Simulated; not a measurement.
# BaZnPd in the AlB2 type: phonon-mediated transition temperature

What Tc do the phonons of BaZnPd in the AlB2 type give, and how does it depend on μ*? The cell shown first is a relaxed one, from steps not shown here.

Method: DFT PBE, scalar-relativistic, plane waves, PAW; PAW set soft_1.

The structure was built from a prototype and need not be the compound's stable phase.

### 1. The cell after earlier relaxation steps

It takes space group P-6m2 (No. 187, hexagonal). Conventional cell: a = 4.529 Å, b = 4.529 Å, c = 4.584 Å, α = 90.00°, β = 90.00°, γ = 120.00°. Nearest to Ba lie 6 Zn at 3.48 Å and 6 Pd at 3.48 Å. Zn has 3 Pd at 2.62 Å and 6 Ba at 3.48 Å nearest. Pd has 3 Zn at 2.62 Å and 6 Ba at 3.48 Å nearest. Farther neighbours are not listed.

### 2. Coupling and resistivity: q 3×3×2, k 6×6×6, scattering 8×8×8

The run that gives the couplings also evaluates McMillan's and Allen and Dynes's formulas and, where asked, the Eliashberg equations, over a range of μ*.

input.yaml

```yaml
crystal:
  lattice:
    - [4.5294048752, 2.795e-06, 0.0]
    - [-2.2647048581, 3.9225782885, 0.0]
    - [0.0, 0.0, 4.5843473109]
  atoms:
    - { symbol: Ba, position: [0.0, 0.0, 0.0] }
    - { symbol: Zn, position: [0.3333333333, 0.6666666667, 0.5] }
    - { symbol: Pd, position: [0.6666666667, 0.3333333333, 0.5] }
kpoints:
  mp_grid: { grid: [6, 6, 6] }
hamiltonian:
  xc: pbe
  pseudopotentials: { kind: paw, paw: { folder: soft_1 } }
scf:
  occupations: { method: methfessel_paxton, width: 0.2 }
output:
  eigenvalues: true
phonons:
  method: dfpt
  qmesh: [3, 3, 2]
  temperatures: { t_max: 1000, t_step: 50 }
  qpath:
    path:
      - [[0.0, 0.0, 0.0], [0.5, 0.0, 0.0], [0.33333333, 0.33333333, 0.0], [0.0, 0.0, 0.0], [0.0, 0.0, 0.5], [0.5, 0.0, 0.5], [0.33333333, 0.33333333, 0.5], [0.0, 0.0, 0.5]]
      - [[0.5, 0.0, 0.5], [0.5, 0.0, 0.0]]
      - [[0.33333333, 0.33333333, 0.5], [0.33333333, 0.33333333, 0.0]]
    npoints: 10
  electrical_resistivity:
    mesh: [8, 8, 8]
    temperatures: [20.0, 50.0, 77.0, 100.0, 150.0, 200.0, 300.0, 400.0, 600.0, 800.0]
  superconductivity: { mesh: [8, 8, 8] }
```

Started as:

```bash
$ dft run input.yaml --threads 4 --pin off --max-ram 12288MiB --backend cpu --events-out ev --progress --plain --runs-dir out
```

Numbers of over 12 decimals in the logs are rounded to 6 here.

The log of the run:

```text
Warning: phonons: the dynamical matrix that this run interpolates holds no multipole term above the dipole-dipole one, and a site of this crystal is no centre of inversion, so its interpolated transverse optical and acoustic branches and sound speeds can stay off near Gamma, and the density of states and the thermodynamics with them. What a run solves at a wave vector of phonons.qpoints, Gamma apart, where the deck admits one, is free of this, and under fd what a larger phonons.supercell samples
Engine: dft, aarch64-unknown-linux-gnu
Pseudopotentials: kind: paw
Pseudopotential: Ba, paw, valence charge 10, recommended cutoff 420 eV (normal), soft_1/Ba.paw
Pseudopotential: Zn, paw, valence charge 12, recommended cutoff 420 eV (normal), soft_1/Zn.paw
Pseudopotential: Pd, paw, valence charge 18, recommended cutoff 420 eV (normal), soft_1/Pd.paw
Functional definition: PBE
  parameter kappa = 0.804
  parameter beta = 0.066725
  exchange = pbe_x(kappa = kappa, mu = beta*pi^2/3)
  correlation = pbe_c(beta = beta)
Crystal: 3 atoms, lattice volume = 81.450 Å³
Basis set: ecut = 420 eV, 1605 PW (Γ), exchange–correlation on 64×64×64 points (8 copies of the dense FFT grid, shifted against one another)
Bands: 24, of which v1, the nominal top of the filled ones, is band 20 counted from 1 (19 counted from 0)
Symmetry: 12 space group operations
k-points: 28 of 216 (time reversal used)
Non-local potential: Ba, projectors of the file, l = 0: 3, l = 1: 2, l = 2: 2, l = 3: 2
Non-local potential: Zn, projectors of the file, l = 0: 2, l = 1: 2, l = 2: 3, l = 3: 1
Non-local potential: Pd, projectors of the file, l = 0: 2, l = 1: 2, l = 2: 2, l = 3: 1
PAW form: soft (Blöchl's): semilocal exchange-correlation on the pseudo side does not see the compensation charge
PAW one-centre angular grid: Ba, 194 points (default); XC on 64 Gauss nodes
PAW one-centre angular grid: Zn, 590 points (default); XC on 64 Gauss nodes
PAW one-centre angular grid: Pd, 590 points (default); XC on 64 Gauss nodes
Initial density: superposition of atomic densities (chi_scale 0.1, normalization cell, long waves kept (reshape's long-wave potential 0.00 eV rms))
Initial wavefunctions: pseudopotential atomic-orbital guess
Functional: x = pbe(κ = 0.804, μ = 0.219515), c = pbe(β = 0.066725)
SCF iter   1: F=—  HF=-16262.261684 eV  |F-HF|=—  |Δ(HF+E_count)|=         —  Δρ=3.89e-1  dr2=2.53e2  ethr=3.10e-3  ⟨swp⟩=8.3  Hψ=3696  notcnv=0
preconditioner: auto → Kerker (q_TF=auto, 2.423 Å⁻¹)  [metal: Δε(μ)=0.047 eV  Ē_g=8.201 eV  σ=0.200 eV  W_gap=0.20  n_scr=20 (ndim 8)  ℏωp=22.5 eV  f_vac=0.000  D(μ)=4.49/eV (n_scr^D=40)]
SCF iter   2: F=—  HF=-16243.973444 eV  |F-HF|=—  |Δ(HF+E_count)|=    1.83e1  S|Δr|=    0.00e0  Δρ=6.07e-2  dr2=6.38e0  ethr=3.10e-3  ⟨swp⟩=4.2  Hψ=1895  notcnv=0
SCF iter   3: F=—  HF=-16243.402050 eV  |F-HF|=—  |Δ(HF+E_count)|=   5.71e-1  S|Δr|=    0.00e0  Δρ=2.38e-2  dr2=1.09e0  ethr=3.10e-3  ⟨swp⟩=2.1  Hψ=1169  notcnv=0
SCF iter   4: F=—  HF=-16243.238953 eV  |F-HF|=—  |Δ(HF+E_count)|=   1.63e-1  S|Δr|=    0.00e0  Δρ=5.10e-3  dr2=5.70e-2  ethr=2.73e-3  ⟨swp⟩=2.4  Hψ=928  notcnv=0
SCF iter   5: F=—  HF=-16243.233738 eV  |F-HF|=—  |Δ(HF+E_count)|=   5.21e-3  S|Δr|=    0.00e0  Δρ=2.82e-3  dr2=1.65e-2  ethr=1.42e-4  ⟨swp⟩=2.0  Hψ=1094  notcnv=0  defer=1
SCF iter   6: F=—  HF=-16243.230580 eV  |F-HF|=—  |Δ(HF+E_count)|=   3.16e-3  S|Δr|=    0.00e0  Δρ=1.58e-3  dr2=5.10e-3  ethr=4.13e-5  ⟨swp⟩=2.0  Hψ=922  notcnv=0  defer=1
SCF iter   7: F=—  HF=-16243.229363 eV  |F-HF|=—  |Δ(HF+E_count)|=   1.22e-3  S|Δr|=    0.00e0  Δρ=4.90e-4  dr2=3.33e-4  ethr=1.27e-5  ⟨swp⟩=2.5  Hψ=1022  notcnv=0  defer=1
SCF iter   8: F=—  HF=-16243.229377 eV  |F-HF|=—  |Δ(HF+E_count)|=   1.41e-5  S|Δr|=    0.00e0  Δρ=1.07e-4  dr2=1.18e-5  ethr=8.31e-7  ⟨swp⟩=2.0  Hψ=962  notcnv=0  defer=1
SCF iter   9: F=—  HF=-16243.229380 eV  |F-HF|=—  |Δ(HF+E_count)|=   2.82e-6  S|Δr|=    0.00e0  Δρ=4.53e-5  dr2=1.54e-6  ethr=2.96e-8  ⟨swp⟩=2.1  Hψ=1065  notcnv=0  defer=1
SCF iter  10: F=—  HF=-16243.229381 eV  |F-HF|=—  |Δ(HF+E_count)|=   7.35e-7  S|Δr|=    0.00e0  Δρ=1.33e-5  dr2=1.58e-7  ethr=3.86e-9  ⟨swp⟩=2.0  Hψ=981  notcnv=0  defer=1
[...]
SCF 1 converged in 14 iterations: F = -16243.229381 eV  dr2 = 5.15e-12
  greatest PAW one-centre occupation: 0.999 electrons in one spin orbital (limit 2), on the Pd atom at site 2 (counted from 0), in its partial waves of l = 0
Initial density: read from a saved state, or passed on in memory by an earlier SCF of this step, an earlier step, the calling program or the single point that the run made first
[...]
eigensolver tolerance schedule: the retry pair's looser diagonalisation over-reported the residual by 673995.68 of it (diagonalisation noise at an unbounded share of the residual, at the tolerance the schedule requests for it); recorded, not acted on — ethr = c·dr2/N_el stays at c = 1.0e-1
preconditioner: auto → Kerker (q_TF=auto, 2.423 Å⁻¹)  [metal: Δε(μ)=0.058 eV  Ē_g=8.185 eV  σ=0.200 eV  W_gap=0.24  n_scr=20 (ndim 8)  ℏωp=22.5 eV  f_vac=0.000  D(μ)=0.80/eV (n_scr^D=0)]
[...]
SCF 2 converged in 6 iterations: F = -16243.229381 eV  dr2 = 7.96e-12
phonons: the bands overlap, so this run is a metal and interpolates without the dipole-dipole term. If the crystal is really an insulator or semiconductor, its LO-TO splitting is missing
NSCF: frozen V_eff on 28 k-points
WARN: eigensolver did not converge (k=15): 1 band(s) unlocked after 20 sweeps at ethr=1.35e-12 eV (storage-precision floor; scheduled 1.00e-12 eV) (lowest unlocked band 23, counted from 0; max residual 9.80e-5 eV among the unlocked bands, 9.80e-5 eV over every band; other slots of this pass that fall short are told together in one closing line; warning suppressed until the next SCF loop or pass starts)
WARN: eigensolver did not converge in 2 slots of this pass, the one above among them; of largest residual over every band (k=15): 1 band(s) unlocked (lowest unlocked band 23, counted from 0; max residual 9.80e-5 eV among the unlocked bands, 9.80e-5 eV over every band); of lowest unlocked band (k=15): band 23
NSCF: frozen V_eff on 80 k-points
[...]
77.00      4.2618e0              no      3.2875e0      3.2875e0      6.2105e0        4.3983e0          4.3598e0
    100.00      6.0317e0              no      4.6596e0      4.6596e0      8.7759e0        6.1596e0          6.1654e0
    150.00      9.7178e0              no      7.5229e0      7.5229e0      1.4108e1        9.8749e0          9.9293e0
    200.00      1.3294e1              no      1.0306e1      1.0306e1      1.9271e1        1.3522e1          1.3582e1
    300.00      2.0331e1              no      1.5804e1      1.5804e1      2.9385e1        2.0801e1          2.0773e1
    400.00      2.7288e1              no      2.1274e1      2.1274e1      3.9315e1        2.8128e1          2.7883e1
    600.00      4.0972e1              no      3.2065e1      3.2065e1      5.8786e1        4.3050e1          4.1882e1
    800.00      5.4510e1              no      4.2664e1      4.2664e1      7.8202e1        5.8522e1          5.5738e1
  mean free path at 20 K (of a tensor a third of its trace): 1586 nm by what each carries, 1252 by the Fermi surface alone
  Hall coefficient in a weak field at 20 K (a third of the trace): -2.024e-10 m³/C (how far it moves between the two finest meshes is not known); by each state's relaxation time: -2.177e-10 m³/C; by a constant relaxation time: -3.679e-10 m³/C
  mean free path at 50 K (of a tensor a third of its trace): 126 nm by what each carries, 111 by the Fermi surface alone
  Hall coefficient in a weak field at 50 K (a third of the trace): -3.986e-10 m³/C (how far it moves between the two finest meshes is not known); by each state's relaxation time: -3.997e-10 m³/C; by a constant relaxation time: -3.759e-10 m³/C
  mean free path at 77 K (of a tensor a third of its trace): 60.6 nm by what each carries, 55.3 by the Fermi surface alone
  Hall coefficient in a weak field at 77 K (a third of the trace): -4.442e-10 m³/C (how far it moves between the two finest meshes is not known); by each state's relaxation time: -4.438e-10 m³/C; by a constant relaxation time: -3.805e-10 m³/C
  mean free path at 100 K (of a tensor a third of its trace): 42.4 nm by what each carries, 39.0 by the Fermi surface alone
  Hall coefficient in a weak field at 100 K (a third of the trace): -4.582e-10 m³/C (how far it moves between the two finest meshes is not known); by each state's relaxation time: -4.577e-10 m³/C; by a constant relaxation time: -3.819e-10 m³/C
  mean free path at 150 K (of a tensor a third of its trace): 26.1 nm by what each carries, 24.2 by the Fermi surface alone
  Hall coefficient in a weak field at 150 K (a third of the trace): -4.682e-10 m³/C (how far it moves between the two finest meshes is not known); by each state's relaxation time: -4.675e-10 m³/C; by a constant relaxation time: -3.811e-10 m³/C
  mean free path at 200 K (of a tensor a third of its trace): 19.1 nm by what each carries, 17.7 by the Fermi surface alone
  Hall coefficient in a weak field at 200 K (a third of the trace): -4.721e-10 m³/C (how far it moves between the two finest meshes is not known); by each state's relaxation time: -4.708e-10 m³/C; by a constant relaxation time: -3.792e-10 m³/C
  mean free path at 300 K (of a tensor a third of its trace): 12.5 nm by what each carries, 11.6 by the Fermi surface alone
  Hall coefficient in a weak field at 300 K (a third of the trace): -4.805e-10 m³/C (how far it moves between the two finest meshes is not known); by each state's relaxation time: -4.775e-10 m³/C; by a constant relaxation time: -3.765e-10 m³/C
  mean free path at 400 K (of a tensor a third of its trace): 9.40 nm by what each carries, 8.60 by the Fermi surface alone
  Hall coefficient in a weak field at 400 K (a third of the trace): -4.911e-10 m³/C (how far it moves between the two finest meshes is not known); by each state's relaxation time: -4.859e-10 m³/C; by a constant relaxation time: -3.746e-10 m³/C
  mean free path at 600 K (of a tensor a third of its trace): 6.35 nm by what each carries, 5.72 by the Fermi surface alone
  Hall coefficient in a weak field at 600 K (a third of the trace): -5.096e-10 m³/C (how far it moves between the two finest meshes is not known); by each state's relaxation time: -4.999e-10 m³/C; by a constant relaxation time: -3.665e-10 m³/C
  mean free path at 800 K (of a tensor a third of its trace): 4.84 nm by what each carries, 4.30 by the Fermi surface alone
  Hall coefficient in a weak field at 800 K (a third of the trace): -5.126e-10 m³/C (how far it moves between the two finest meshes is not known); by each state's relaxation time: -4.994e-10 m³/C; by a constant relaxation time: -3.486e-10 m³/C
  the resistivity times a path that all electrons share, by the Fermi surface of the deck's mesh alone (a third of the trace): 2.316e-15 Ω·m²
  not converged in the mesh (λ; λ_tr; the resistivity at 20 K by 33.24 %; the resistivity at 50 K by 61.01 %; the resistivity at 77 K by 68.50 %; the resistivity at 100 K by 71.74 %; the resistivity at 150 K by 76.50 %; the resistivity at 200 K by 80.26 %; the resistivity at 300 K by 86.12 %; the resistivity at 400 K by 89.35 %; the resistivity at 600 K by 89.73 %; the resistivity at 800 K by 85.79 %): between neighb [...]
  vibrations of 18 cells: unjudged by the run; compare a larger repeat
  the changes of the potential over all sites missed a rigid shift's by 0.00 % (the site terms' by 0.02 %)
  at the force constants' own smearing the fine mesh and the k-points of their solves give squared frequencies that differ by 14.3 % of the larger at the most, at (0, 0, -0.5)
--- Superconductivity: potentials and phonons of a 3×3×2 supercell ---
           mesh         λ    ħω_log (meV)  μ* declared at (meV)
          8×8×8    0.2387           8.951               10.625
          4×4×4    0.1695           9.963               11.577
  λ by the species' shares of the modes' patterns: Ba 0.0866, Zn 0.0708, Pd 0.0813
  with the Fermi level up to 19.5 meV (the hardest mode) off, states and modes as they are: density of states 0.5741 to 0.6073 /eV of one spin and cell, λ 0.2331 to 0.2458
  transition temperature on the deck's mesh (K), isotropic and anisotropic, restricted to the Fermi surface (FSR) and over the full bandwidth (FBW), and the last with the density of states resolved in a narrower window:
        μ*   McMillan   Allen–Dynes      iso. FSR      iso. FBW    aniso. FSR    aniso. FBW  narrow window
      0.08      0.013         0.014    none_found    none_found    none_found    none_found     none_found
      0.10      0.003         0.003    none_found    none_found    none_found    none_found     none_found
      0.12      0.000         0.000    none_found    none_found    none_found    none_found     none_found
      0.13      0.000         0.000    none_found    none_found    none_found    none_found     none_found
      0.14      0.000         0.000    none_found    none_found    none_found    none_found     none_found
      0.16      0.000         0.000    none_found    none_found    none_found    none_found     none_found
      0.20      0.000         0.000    none_found    none_found    none_found    none_found     none_found
  none_found: no transition down to 0.1 K
  isotope coefficients −∂ln Tc/∂ln M under μ* = 0.13, the force constants as they are, of the isotropic transitions restricted to the Fermi surface and over the full bandwidth: Ba - and -, Zn - and -, Pd - and -
  not converged in the mesh (λ): between neighbouring meshes, the two finest first, λ moves by 29.02 % and the anisotropic transition temperature over the full bandwidth at μ* = 0.13 by nothing (neither mesh has one); converged means that the two finest part by at most 2.00 % and 5.00 %
  vibrations of 18 cells: unjudged by the run; compare a larger repeat
  the changes of the potential over all sites missed a rigid shift's by 0.00 % (the site terms' by 0.02 %)
  at the force constants' own smearing the fine mesh and the k-points of their solves give squared frequencies that differ by 14.3 % of the larger at the most, at (0, 0, -0.5)
[key lines of the parts left out:]
SCF converged after 14 iterations
Free energy (F): -16243.229381 eV
Fermi energy:    10.090277 eV
```

It took 7.2 min on 4 threads of Arm Neoverse V1, shared host; peak memory 2.6 GiB.

Numbers from this step:

```
volume per atom                                                                : 27.15 Å³/atom
metallic on mesh                                                               : yes
gap on the k-mesh                                                              : 0 eV
zero point energy                                                              : 0.05071 eV/cell
share of imaginary modes in the plain interpolation between solved wavevectors : 0
highest frequency, solved or plainly interpolated                              : 155 cm⁻¹
Debye temperature (second moment)                                              : 183 K
resistivity at 300 K                                                           : 20.33 μΩ cm, mean of the axes
coupling constant λ                                                            : 0.2387
density of states at the Fermi level                                           : 0.5894 states/eV a spin and cell
log mean phonon energy ħω_log                                                  : 8.951 meV
transport coupling constant λ_tr                                               : 0.2334, 0.2334, 0.2397 (xx, yy, zz)
Drude plasma energy                                                            : 4.167, 4.167, 3.105 eV (xx, yy, zz)
resistivity times mean free path                                               : 18.85, 18.85, 31.78 × 10⁻¹⁶ Ω m² (xx, yy, zz)
second-moment phonon energy ħω₂                                                : 10.62 meV
```

An empty cell: under 1 mK by a formula, or no transition down to the floor of the Eliashberg search. Transition temperatures:

```
  μ*  McMillan Tc (K)  Allen–Dynes Tc (K)
0.08           0.0134              0.0136
 0.1          0.00265             0.00267
0.12                -                   -
0.13                -                   -
0.14                -                   -
0.16                -                   -
 0.2                -                   -
```

(Part 1 of 2 ends here.)

[Logs are printed without paths, hosts, clocks, repeated set-up lines and the standing remarks that a program may print on its own settings, such as how far it seeks lower states.]

[Hosts, paths, dates, database ids (printed as entryN), source tags and the programs' standing remarks are cut or masked in the printed files.]
